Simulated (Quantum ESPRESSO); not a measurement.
# K2Pt (Fm-3m): zone-centre phonons, part 2 of 4

Aim: the zone-centre modes of K2Pt (Fm-3m).

Quantum ESPRESSO 7.5; DFT LDA, scalar-relativistic, plane waves, GBRV ultrasoft pseudopotentials.

So far. Step 2 (A first look): A gap of 1.3 eV opens on this mesh, so the crystal is taken as an insulator; the start stands at -1.9 GPa. Step 4 (Ground state): The cell stands at 0.13 GPa, close enough for phonons.

### 5. Linear response at Γ

At q = 0 one unit cell holds all displacements; symmetry groups them into irreducible representations that are solved one by one. The response to a field gives ε∞ and the Born charges, which polar modes need.

The input, ph.in:

```
phonons
&INPUTPH
  prefix = 'x'
  outdir = './tmp'
  fildyn = 'g.dyn'
  tr2_ph = 1.0d-18
  epsil  = .true.
/
0.000000000000 0.000000000000 0.000000000000
```

Started as:

```
$ OMP_NUM_THREADS=1 mpirun -n 4 ph.x -nk 4 -in ph.in > ph.out
```

What it wrote:

```text
[banners, grids, parts of the stress and lines that vanish by symmetry left out]
[banner, memory and clock lines left out]
Program PHONON v.7.5

     ./tmp/x.save/

     IMPORTANT: XC functional enforced from input :
     Exchange-correlation= PZ
                           (   1   1   0   0   0   0   0)
     Any further DFT definition will be discarded
     Please, verify this is what you really want

     G-vector sticks info

     negative rho (up, down):  1.664E-01 0.000E+00
     Reading collected, re-writing distributed wavefunctions in ./tmp/

     Number and degeneracy of irreps per q-point
       N         xq(1)         xq(2)         xq(3)   N irreps
       1   0.000000000   0.000000000   0.000000000       3
        3   3   3

     Calculation of q =    0.0000000   0.0000000   0.0000000

     phonons

     bravais-lattice index     =            0
     lattice parameter (alat)  =       9.6906  a.u.
     unit-cell volume          =     643.4743 (a.u.)^3
     number of atoms/cell      =            3
     number of atomic types    =            2
     kinetic-energy cut-off    =      50.0000  Ry
     charge density cut-off    =     400.0000  Ry
     convergence threshold     =      1.0E-18
     beta                      =       0.7000
     number of iterations used =            4
     Exchange-correlation= PZ
                           (   1   1   0   0   0   0   0)

     celldm(1)=    9.69056  celldm(2)=    0.00000  celldm(3)=    0.00000
     celldm(4)=    0.00000  celldm(5)=    0.00000  celldm(6)=    0.00000

     crystal axes: (cart. coord. in units of alat)
               a(1) = ( -0.7071  0.0000  0.7071 )
               a(2) = (  0.0000  0.7071  0.7071 )
               a(3) = ( -0.7071  0.7071  0.0000 )

     reciprocal axes: (cart. coord. in units 2 pi/alat)
               b(1) = ( -0.7071 -0.7071  0.7071 )
               b(2) = (  0.7071  0.7071  0.7071 )
               b(3) = ( -0.7071  0.7071 -0.7071 )

     Atoms inside the unit cell:

     Cartesian axes

     site n.  atom      mass           positions (alat units)
        1  K      39.0983   tau(    1) = (   -0.35355    0.35355    0.35355  )
        2  K      39.0983   tau(    2) = (   -1.06066    1.06066    1.06066  )
        3  Pt    195.0840   tau(    3) = (    0.00000    0.00000    0.00000  )

     Computing dynamical matrix for
                    q = (   0.0000000   0.0000000   0.0000000 )

     49 Sym.Ops. (with q -> -q+G )

     G cutoff =  951.4758  (  87027 G-vectors)     FFT grid: ( 64, 64, 64)
     G cutoff =  475.7379  (  30731 G-vectors)  smooth grid: ( 45, 45, 45)
     number of k points=    16
                       cart. coord. in units 2pi/alat
        k(    1) = (   0.0000000   0.0000000   0.0000000), wk =   0.0092593
        k(    2) = (  -0.1178511   0.1178511  -0.1178511), wk =   0.0740741
        k(    3) = (  -0.2357023   0.2357023  -0.2357023), wk =   0.0740741
        [... further k-points left out ...]

     PseudoPot. # 1 for K  read from file:
     ./pseudo/K.upf
     Pseudo is Ultrasoft + core correction, Zval =  9.0
     Using radial grid of  841 points,  6 beta functions with:
                l(1) =   0
                l(2) =   0
                l(3) =   1
                l(4) =   1
                l(5) =   2
                l(6) =   2
     Q(r) pseudized with  6 coefficients,  rinner =    1.500   1.500   1.500
                                                       1.500   1.500

     PseudoPot. # 2 for Pt read from file:
     ./pseudo/Pt.upf
     Pseudo is Ultrasoft + core correction, Zval = 16.0
     Using radial grid of  985 points,  6 beta functions with:
                l(1) =   0
                l(2) =   0
                l(3) =   1
                l(4) =   1
                l(5) =   2
                l(6) =   2
     Q(r) pseudized with  8 coefficients,  rinner =    1.300   1.300   1.300
                                                       1.300   1.300

     Mode symmetry, O_h (m-3m)  point group:

     Electric field:
     Dielectric constant
     Born effective charges as d Force / d E

     Atomic displacements:
     There are    3 irreducible representations

     Representation     1      3 modes -  To be done

     Representation     2      3 modes -  To be done

     Representation     3      3 modes -  To be done

     Alpha used in Ewald sum =   2.8000

     negative rho (up, down):  1.664E-01 0.000E+00

     Electric Fields Calculation

      iter #   1   av.it.:  11.0
      thresh= 1.000E-02 alpha_mix =  0.700 |ddv_scf|^2 =  6.387E-07

      iter #   2   av.it.:  19.9
      thresh= 7.992E-05 alpha_mix =  0.700 |ddv_scf|^2 =  7.571E-07

      iter #   3   av.it.:  18.9
      thresh= 8.701E-05 alpha_mix =  0.700 |ddv_scf|^2 =  5.540E-10

      iter #   4   av.it.:  19.6
      thresh= 2.354E-06 alpha_mix =  0.700 |ddv_scf|^2 =  1.919E-11

      iter #   5   av.it.:  19.8
      thresh= 4.381E-07 alpha_mix =  0.700 |ddv_scf|^2 =  8.003E-13

      iter #   6   av.it.:  19.2
      thresh= 8.946E-08 alpha_mix =  0.700 |ddv_scf|^2 =  5.611E-15

      iter #   7   av.it.:  20.1
      thresh= 7.490E-09 alpha_mix =  0.700 |ddv_scf|^2 =  2.697E-17

      iter #   8   av.it.:  19.6
      thresh= 5.193E-10 alpha_mix =  0.700 |ddv_scf|^2 =  7.332E-19

     End of electric fields calculation

          Dielectric constant in cartesian axis

          (       5.146096004       0.000000000       0.000000000 )
          (       0.000000000       5.146096004      -0.000000000 )
          (       0.000000000      -0.000000000       5.146096004 )

          Effective charges (d Force / dE) in cartesian axis without acoustic sum rule applied (asr)

           atom    1  K     Mean Z*:        0.89560
      Ex  (        0.89560        0.00000       -0.00000 )
      Ey  (        0.00000        0.89560        0.00000 )
      Ez  (       -0.00000        0.00000        0.89560 )
           atom    2  K     Mean Z*:        0.89560
      Ex  (        0.89560       -0.00000       -0.00000 )
      Ey  (        0.00000        0.89560        0.00000 )
      Ez  (       -0.00000        0.00000        0.89560 )
           atom    3  Pt    Mean Z*:       -1.79543
      Ex  (       -1.79543        0.00000        0.00000 )
      Ey  (        0.00000       -1.79543       -0.00000 )
      Ez  (        0.00000       -0.00000       -1.79543 )

          Effective charges Sum: Mean:       -0.00423
             -0.00423        0.00000        0.00000
              0.00000       -0.00423        0.00000
              0.00000        0.00000       -0.00423

          Effective charges (d Force / dE) in cartesian axis with asr applied:
           atom    1  K     Mean Z*:        0.89701
      E*x (        0.89701       -0.00000       -0.00000 )
      E*y (       -0.00000        0.89701        0.00000 )
      E*z (       -0.00000        0.00000        0.89701 )
           atom    2  K     Mean Z*:        0.89701
      E*x (        0.89701       -0.00000       -0.00000 )
      E*y (       -0.00000        0.89701        0.00000 )
      E*z (       -0.00000        0.00000        0.89701 )
           atom    3  Pt    Mean Z*:       -1.79402
      E*x (       -1.79402        0.00000        0.00000 )
      E*y (        0.00000       -1.79402       -0.00000 )
      E*z (        0.00000       -0.00000       -1.79402 )

     Representation #   1 modes #   1   2   3

     Self-consistent Calculation

      iter #   1   av.it.:   9.6
      thresh= 1.000E-02 alpha_mix =  0.700 |ddv_scf|^2 =  2.062E-07

      iter #   2   av.it.:  19.6
      thresh= 4.541E-05 alpha_mix =  0.700 |ddv_scf|^2 =  3.833E-08

      iter #   3   av.it.:  19.0
      thresh= 1.958E-05 alpha_mix =  0.700 |ddv_scf|^2 =  3.338E-11

      iter #   4   av.it.:  19.2
      thresh= 5.778E-07 alpha_mix =  0.700 |ddv_scf|^2 =  8.335E-14

      iter #   5   av.it.:  20.1
      thresh= 2.887E-08 alpha_mix =  0.700 |ddv_scf|^2 =  1.589E-15

      iter #   6   av.it.:  19.7
      thresh= 3.987E-09 alpha_mix =  0.700 |ddv_scf|^2 =  1.938E-17

[...]
End of self-consistent calculation

     Convergence has been achieved

     Representation #   2 modes #   4   5   6

     Self-consistent Calculation

[...]
End of self-consistent calculation

     Convergence has been achieved

     Representation #   3 modes #   7   8   9

     Self-consistent Calculation

[...]
iter #   2   av.it.:  21.1
      thresh= 3.556E-05 alpha_mix =  0.700 |ddv_scf|^2 =  5.174E-08

      iter #   3   av.it.:  20.7
      thresh= 2.275E-05 alpha_mix =  0.700 |ddv_scf|^2 =  4.356E-09

      iter #   4   av.it.:  20.3
      thresh= 6.600E-06 alpha_mix =  0.700 |ddv_scf|^2 =  9.571E-12

      iter #   5   av.it.:  19.8
      thresh= 3.094E-07 alpha_mix =  0.700 |ddv_scf|^2 =  1.569E-14

      iter #   6   av.it.:  20.9
      thresh= 1.253E-08 alpha_mix =  0.700 |ddv_scf|^2 =  4.014E-16

      iter #   7   av.it.:  20.6
      thresh= 2.003E-09 alpha_mix =  0.700 |ddv_scf|^2 =  6.859E-18

      iter #   8   av.it.:  20.8
      thresh= 2.619E-10 alpha_mix =  0.700 |ddv_scf|^2 =  3.061E-20

     End of self-consistent calculation

     Convergence has been achieved

     Number of q in the star =    1
     List of q in the star:
          1   0.000000000   0.000000000   0.000000000

          Dielectric constant in cartesian axis

          (       5.146096004       0.000000000       0.000000000 )
          (       0.000000000       5.146096004      -0.000000000 )
          (       0.000000000      -0.000000000       5.146096004 )

          Effective charges (d Force / dE) in cartesian axis without acoustic sum rule applied (asr)

           atom    1  K     Mean Z*:        0.89560
      Ex  (        0.89560        0.00000       -0.00000 )
      Ey  (        0.00000        0.89560        0.00000 )
      Ez  (       -0.00000        0.00000        0.89560 )
           atom    2  K     Mean Z*:        0.89560
      Ex  (        0.89560       -0.00000       -0.00000 )
      Ey  (        0.00000        0.89560        0.00000 )
      Ez  (       -0.00000        0.00000        0.89560 )
           atom    3  Pt    Mean Z*:       -1.79543
      Ex  (       -1.79543        0.00000        0.00000 )
      Ey  (        0.00000       -1.79543       -0.00000 )
      Ez  (        0.00000       -0.00000       -1.79543 )

          Effective charges Sum: Mean:       -0.00423
             -0.00423        0.00000        0.00000
              0.00000       -0.00423        0.00000
              0.00000        0.00000       -0.00423

          Effective charges (d Force / dE) in cartesian axis with asr applied:
           atom    1  K     Mean Z*:        0.89701
      E*x (        0.89701       -0.00000       -0.00000 )
      E*y (       -0.00000        0.89701        0.00000 )
      E*z (       -0.00000        0.00000        0.89701 )
           atom    2  K     Mean Z*:        0.89701
      E*x (        0.89701       -0.00000       -0.00000 )
      E*y (       -0.00000        0.89701        0.00000 )
      E*z (       -0.00000        0.00000        0.89701 )
           atom    3  Pt    Mean Z*:       -1.79402
      E*x (       -1.79402        0.00000        0.00000 )
      E*y (        0.00000       -1.79402       -0.00000 )
      E*z (        0.00000       -0.00000       -1.79402 )

     Diagonalizing the dynamical matrix

     q = (    0.000000000   0.000000000   0.000000000 )

 **************************************************************************
     freq (    1) =      -0.192195 [THz] =      -6.410943 [cm-1]
     freq (    2) =      -0.192195 [THz] =      -6.410943 [cm-1]
     freq (    3) =      -0.192195 [THz] =      -6.410943 [cm-1]
     freq (    4) =       3.101488 [THz] =     103.454490 [cm-1]
     freq (    5) =       3.101488 [THz] =     103.454490 [cm-1]
     freq (    6) =       3.101488 [THz] =     103.454490 [cm-1]
     freq (    7) =       3.831040 [THz] =     127.789733 [cm-1]
     freq (    8) =       3.831040 [THz] =     127.789733 [cm-1]
     freq (    9) =       3.831040 [THz] =     127.789733 [cm-1]
 **************************************************************************

     Mode symmetry, O_h (m-3m)  point group:

     freq (   1-   3) =         -6.4  [cm-1]   --> T_1u G_15  G_4- I
     freq (   4-   6) =        103.5  [cm-1]   --> T_1u G_15  G_4- I
     freq (   7-   9) =        127.8  [cm-1]   --> T_2g G_25' G_5+ R
```

Elapsed: 7.6 min, on 4 MPI ranks of Arm Neoverse V1, shared host.

This step gave:

| Property | Result |
| --- | --- |
| miss of the charge sum rule | 0.004230 e |
| largest acoustic frequency at the zone centre before the sum rule | -6.41 cm⁻¹ |
| highest optical zone-centre mode (no LO-TO term) | 127.8 cm⁻¹ |
| lowest optical zone-centre mode | 103.5 cm⁻¹ |
| mean high-frequency dielectric constant | 5.146 |
| largest Born charge in size (third of the trace) | 1.795 e |

Born charge (rows field, columns displacement), before the sum rule (e), principal values of the symmetric part by kind of site:

| atom | atoms with these values | low | middle | high | mean |
| --- | --- | --- | --- | --- | --- |
| K1 | 2 | 0.90 | 0.90 | 0.90 | 0.90 |
| Pt3 | 1 | -1.80 | -1.80 | -1.80 | -1.80 |

In full for K1:

```
0.90 0.00 0.00
0.00 0.90 0.00
0.00 0.00 0.90
```

High-frequency dielectric tensor:

```
5.15 0.00 0.00
0.00 5.15 0.00
0.00 0.00 5.15
```

The acoustic modes at Γ come out as far as 6.4 cm⁻¹ from zero, where they should vanish, a small numerical error; the Born charges miss their sum rule by 0.0042 e, which is good.

### 6. Zone-centre analysis

A rigid shift of the crystal must cost nothing, but grids and finite bases break this; the acoustic sum rule is imposed before the matrix is diagonalised again. With Born charges the intensities follow, and the static dielectric tensor.

The input, dynmat.in:

```
&INPUT
  fildyn = 'g.dyn'
  asr    = 'simple'
  fileig = 'dynmat.eig'
  lperm  = .true.
/
```

Started as:

```
$ dynmat.x -in dynmat.in > dynmat.out
```

What it wrote:

```text
[banner, memory and clock lines left out]
Program DYNMAT v.7.5

     Reading Dynamical Matrix from file g.dyn
     ...Force constants read
     ...epsilon and Z* read
     A direction for q was not specified:TO-LO splitting will be absent

     Polarizability (A^3 units)
     multiply by 0.419810 for Clausius-Mossotti correction
        31.460392    0.000000    0.000000
         0.000000   31.460392   -0.000000
         0.000000   -0.000000   31.460392

     IR activities are in (D/A)^2/amu units

# mode   [cm-1]    [THz]      IR
    1     -0.00   -0.0000    0.0000
    2     -0.00   -0.0000    0.0000
    3      0.00    0.0000    0.0000
    4    103.81    3.1120    1.3302
    5    103.81    3.1120    1.3302
    6    103.81    3.1120    1.3302
    7    128.16    3.8421    0.0000
    8    128.16    3.8421    0.0000
    9    128.16    3.8421    0.0000

Electronic dielectric permittivity tensor (relative, adimensional)
         5.146096    0.000000    0.000000
         0.000000    5.146096   -0.000000
         0.000000   -0.000000    5.146096

 ... with zone-center polar mode contributions
         7.907284   -0.000000   -0.000000
        -0.000000    7.907284    0.000000
        -0.000000    0.000000    7.907284

[end of the log left out, with the tail of the file of modes that dynmat.x writes under the same name]
```

Wall time 0.45 s (1 thread).

Read from the output:

```yaml
highest_optical_zone_centre_mode_no_lo_to_term: 128.2 cm⁻¹
lowest_optical_zone_centre_mode: 103.8 cm⁻¹
mean_static_dielectric_constant: 7.907
```

Unit eigenvectors of the mass-weighted matrix after the sum rule; no LO-TO term. Modes at Γ, with each element's share of the kinetic energy:

| mode | frequency (cm⁻¹) | symmetry | K % | Pt % |
| --- | --- | --- | --- | --- |
| 1 | 0.0 | acoustic | 29 | 71 |
| 2 | 0.0 | acoustic | 29 | 71 |
| 3 | 0.0 | acoustic | 29 | 71 |
| 4 | 103.8 | T1u | 71 | 29 |
| 5 | 103.8 | T1u | 71 | 29 |
| 6 | 103.8 | T1u | 71 | 29 |
| 7 | 128.2 | T2g | 100 | 0 |
| 8 | 128.2 | T2g | 100 | 0 |
| 9 | 128.2 | T2g | 100 | 0 |

Displacements in mode 6 (103.8 cm⁻¹), the largest set to 1:
```
K1   0.00  0.00  1.00
K2   0.00  0.00  1.00
Pt3  0.00  0.00 -0.40
```

Displacements in mode 9 (128.2 cm⁻¹), the largest set to 1:
```
K1   1.00 -0.67 -0.25
K2  -1.00  0.67  0.25
Pt3  0.00  0.00  0.00
```

Degenerate modes summed, no LO-TO term. Infrared lines, with heights relative to the strongest:

| position (cm⁻¹) | lines merged | label | IR intensity, relative |
| --- | --- | --- | --- |
| 104 | 3 | T1u | 100 |
| 128 | 3 | T2g | 0.0 |

Static dielectric tensor (ions relaxed, fixed cell):

```
7.91 0.00 0.00
0.00 7.91 0.00
0.00 0.00 7.91
```

The rule also moves an optical mode by 0.4 cm⁻¹.

### 7. The LO-TO splitting (1 0 0)

A longitudinal polar mode sets up a macroscopic field that stiffens it; the term hangs on the direction from which q goes to zero.

The input, dynmat.in:

```
&INPUT
  fildyn = 'g.dyn'
  asr    = 'simple'
  fileig = 'dynmat.eig'
  q(1)   = 1.0
  q(2)   = 0.0
  q(3)   = 0.0
/
```

Started as:

```
$ dynmat.x -in dynmat.in > dynmat.out
```

What it wrote:

```text
[banner, memory and clock lines left out]
Program DYNMAT v.7.5

     Reading Dynamical Matrix from file g.dyn
     ...Force constants read
     ...epsilon and Z* read

     Polarizability (A^3 units)
     multiply by 0.419810 for Clausius-Mossotti correction
        31.460392    0.000000    0.000000
         0.000000   31.460392   -0.000000
         0.000000   -0.000000   31.460392

     IR activities are in (D/A)^2/amu units

# mode   [cm-1]    [THz]      IR
    1     -0.00   -0.0000    0.0000
    2      0.00    0.0000    0.0000
    3      0.00    0.0000    0.0000
    4    103.81    3.1120    1.3302
    5    103.81    3.1120    1.3302
    6    128.16    3.8421    0.0000
    7    128.16    3.8421    0.0000
    8    128.16    3.8421    0.0000
    9    128.68    3.8576    1.3302

[end of the log left out, with the tail of the file of modes that dynmat.x writes under the same name]
```

Wall time 0.45 s (1 thread).

Read from the output:

```yaml
highest_mode_moved_by_the_lo_to_term: 128.7 cm⁻¹
```

Zone-centre frequencies as printed; negative means imaginary. Modes:

| mode | frequency (cm⁻¹) |
| --- | --- |
| 1 | 0 |
| 2 | 0 |
| 3 | 0 |
| 4 | 103.8 |
| 5 | 103.8 |
| 6 | 128.2 |
| 7 | 128.2 |
| 8 | 128.2 |
| 9 | 128.7 |

The field moves one mode, from 104 to 129 cm⁻¹; the others stay.

### 8. Self-consistent run for the response, volume × 0.94

Bonds stiffen under compression, so frequencies follow the volume; the atoms are not relaxed anew.

The input, scf.in:

```
&CONTROL
  calculation = 'scf'
  prefix      = 'x'
  outdir      = './tmp'
  pseudo_dir  = './pseudo'
  tprnfor     = .true.
  tstress     = .true.
/
&SYSTEM
  ibrav       = 0
  nat         = 3
  ntyp        = 2
  ecutwfc     = 50.0
  ecutrho     = 400.0
  occupations = 'fixed'
  nbnd        = 19
/
&ELECTRONS
  conv_thr         = 1.0d-12
  mixing_beta      = 0.7
  electron_maxstep = 100
/
ATOMIC_SPECIES
 K      39.0983  K.upf
 Pt    195.0840  Pt.upf
CELL_PARAMETERS angstrom
    -3.552037129    0.000000000    3.552037129
     0.000000000    3.552037129    3.552037129
    -3.552037129    3.552037129    0.000000000
ATOMIC_POSITIONS crystal
 K      0.250000000   0.250000000   0.250000000
 K      0.750000000   0.750000000   0.750000000
 Pt     0.000000000   0.000000000   0.000000000
K_POINTS automatic
 6 6 6 0 0 0
```

Started as:

```
$ OMP_NUM_THREADS=1 mpirun -n 4 pw.x -nk 4 -in scf.in > scf.out
```

What it wrote:

```text
[banners, grids, parts of the stress and lines that vanish by symmetry left out]
[banner, memory and clock lines left out]
Program PWSCF v.7.5

[...]
kinetic-energy cutoff     =      50.0000  Ry
     charge density cutoff     =     400.0000  Ry
     scf convergence threshold =      1.0E-12
[...]
Exchange-correlation=  SLA  PZ   NOGX NOGC
                           (   1   1   0   0   0   0   0)
[...]
48 Sym. Ops., with inversion, found
[...]
number of k points=    16
[...]
End of self-consistent calculation
[...]
highest occupied, lowest unoccupied level (ev):     5.6393    7.2973
!    total energy              =    -324.70601871 Ry
[...]
convergence has been achieved in  29 iterations
[...]
atom    1 type  1   force =    -0.00000000   -0.00000000    0.00000000
     atom    2 type  1   force =     0.00000000    0.00000000   -0.00000000
     atom    3 type  2   force =    -0.00000000    0.00000000   -0.00000000
     Total force =     0.000000     Total SCF correction =     0.000000
[...]
total   stress  (Ry/bohr**3)                   (kbar)     P=       16.78
[...]
XML data file, charge density, pseudopotentials, collected wavefunctions
```

Run time: 30 s. Hardware: 4 MPI ranks; 2 min of CPU time.

Read from the output:

```
volume per atom   : 29.88 Å³
pressure          : 1.678 GPa
gap on the k-mesh : 1.658 eV
```

(Continued in part 3 of 4.)

[Host names and launcher messages were left out of these logs when they were recorded.]

[Logs are printed without paths, hosts, clocks, repeated set-up lines and the standing remarks that a program may print on its own settings, such as how far it seeks lower states.]

[Hosts, paths, dates, database ids (printed as entryN), source tags and the programs' standing remarks are cut or masked in the printed files.]
